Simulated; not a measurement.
# CaTiO3 (model cell, started as cubic perovskite with Ti in the octahedra), mode at q = (0.25, -0.5, -0.5) of 215.2i cm⁻¹, pattern of space group no. 140: energy from the parent against largest atomic shift, fitted and tested on a withheld row

System: CaTiO3 (model cell, started as cubic perovskite with Ti in the octahedra), mode at q = (0.25, -0.5, -0.5) of 215.2i cm⁻¹, pattern of space group no. 140, 4 Ca, 4 Ti and 12 O in the cell. Cell as run: a = 5.380, b = 5.380, c = 8.507 Å, angles 71.6, 71.6, 90.0°, 20 atoms. From the study “CaTiO3 (model cell, started as cubic perovskite with Ti in the octahedra): following an unstable mode”.

Method: DFT LDA, scalar-relativistic, plane waves, PAW; PAW set soft_1. Settings shared by all rows: cutoff 420 eV. Each path keeps the symmetry of its pattern, so a lower phase may lie along a pattern not tried. The starting cell was built on a prototype and not taken from a measurement, so the phase need not exist.

Computed values, one withheld:

```
largest atomic shift (Å)  energy from the parent (meV/atom)
                       0                               0.00
                    0.04                              -0.87
                    0.08                                  ?
                    0.14                             -10.01
                    0.22                             -22.39
                    0.32                             -38.79
                    0.45                             -48.41
                     0.6                             -16.42
```

Choose a law, fit it, and give the withheld energy from the parent (largest atomic shift = 0.08 Å).

**Law.** Measured from the parent, where it is zero, the energy is expanded in even powers of the amplitude, as for a mode whose two signs are alike. In symbols, E = c2 u² + c4 u⁴ + c6 u⁶, with energy from the parent in meV/atom.

**Fit.** Least squares on 6 rows gives c2 = -538.075, c4 = 1617.96 and c6 = -694.525.

```
largest atomic shift (Å)  computed      fit  computed − fit
                    0.04     -0.87   -0.857          -0.013
                    0.14    -10.01   -9.930          -0.080
                    0.22    -22.39  -22.331          -0.059
                    0.32    -38.79  -38.879           0.089
                    0.45    -48.41  -48.381          -0.029
                     0.6    -16.42  -16.423           0.003
```

The quadratic term is negative, so the parent is unstable along this mode; the fit's minimum lies at u = 0.435 Å, 48.6 meV/atom down.

**Prediction.** At largest atomic shift = 0.08 Å the law predicts -3.378 meV/atom. The computed value is -3.42 meV/atom, 0.042 below the prediction. The row lies between fitted rows, so this is an interpolation. The miss is smaller than the rms residual of the fit, 0.056.

Measured cost of this study's runs, whether or not they are used above (LDA, CaTiO3, cutoff 420 eV), all on 4 threads of AMD EPYC 9R45 (Zen 5), shared host:

| run | atoms | k-mesh | q-mesh | runs | wall time |
| --- | --- | --- | --- | --- | --- |
| SCF | 5 | 6×6×6 | – | 1 | 1.1 s |
| cell relaxation | 5 | 8×8×8 | – | 2 | 0.77 to 2.5 s each |
| DFPT phonons | 5 | 8×8×8 | – | 1 | 17 s |
| DFPT phonons | 5 | 8×8×8 | 4×4×4 | 1 | 2.9 min |
| SCF | 10 | 8×8×8 | – | 24 | 1 to 3.1 s each |
| cell relaxation | 10 | 8×8×8 | – | 5 | 3.5 to 23 s each |
| DFPT phonons | 10 | 8×8×8 | – | 2 | 2.9 to 4.1 min each |
| cell relaxation | 10 | 6×6×6 | – | 1 | 1.9 s |
| DFPT phonons | 10 | 6×6×6 | – | 1 | 65 s |
| SCF | 20 | 6×6×6 | – | 8 | 4 to 4.7 s each |

[Logs are printed without paths, hosts, clocks, repeated set-up lines and the standing remarks that a program may print on its own settings, such as how far it seeks lower states.]

[Hosts, paths, dates, database ids (printed as entryN), source tags and the programs' standing remarks are cut or masked in the printed files.]
